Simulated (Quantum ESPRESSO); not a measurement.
Records of electronic-structure calculations.

## Work function and surface energy of Al(111) against thickness

The cell holds 8 atoms: 8 Al. Its edges and angles: a = 2.864 Å, b = 2.864 Å, c = 31.368 Å, α = 90.0°, β = 90.0°, γ = 60.0°. It derives from Al. Vacuum lies along c.

| Quantity | Value |
| --- | --- |
| method | plane-wave DFT, PBE, GBRV ultrasoft pseudopotentials (and 1 further level or step) |
| program | Quantum ESPRESSO 7.5 |
| settings of one run | cutoff 40 Ry, smearing, Marzari-Vanderbilt smearing, smearing width 0.02 Ry, SCF threshold 1.00e-7, metal on, maxstep 100, builder fcc111, a 4.05, (3, 4, 5, 6, 7, 8) layers, vacuum 7.5, k 12, k2 12, gbrv-pbe-1.5 potentials, 12×12×1 k-mesh, assume isolated esm, esm bc bc1 |
| cost | 2 runs, 12 min in all on 2 MPI ranks of AMD EPYC 7R43, shared host (the runs of this entry) |
| notes | The slabs are cut from the bulk at the tabulated lattice constant and not relaxed; the surface energy comes from a straight line through the energies of all but the thinnest slab. |
| work function of the thickest slab, PBE, GBRV ultrasoft | 4.13 eV |
| unrelaxed surface energy, PBE, GBRV ultrasoft | 0.87 J/m² |
| work function of the thickest slab, PBEsol, GBRV ultrasoft | 4.19 eV |
| unrelaxed surface energy, PBEsol, GBRV ultrasoft | 1.02 J/m² |

The thickest slab gives a work function of 4.13 eV and the series an unrelaxed surface energy of 0.87 J/m² (PBE, GBRV ultrasoft). The work function swings by 0.25 eV over 3 to 8 layers and by 0.09 eV over the last step; confined states crossing the Fermi level and the finite mesh both contribute.

[Hosts, paths, dates, database ids (printed as entryN), source tags and the programs' standing remarks are cut or masked in the printed files.]

[Maps of the electrostatic potential energy from the unnamed code leave out the sawtooth potential of an applied field or a dipole correction, so their vacuum need not be flat; planar profiles and work functions include it.]
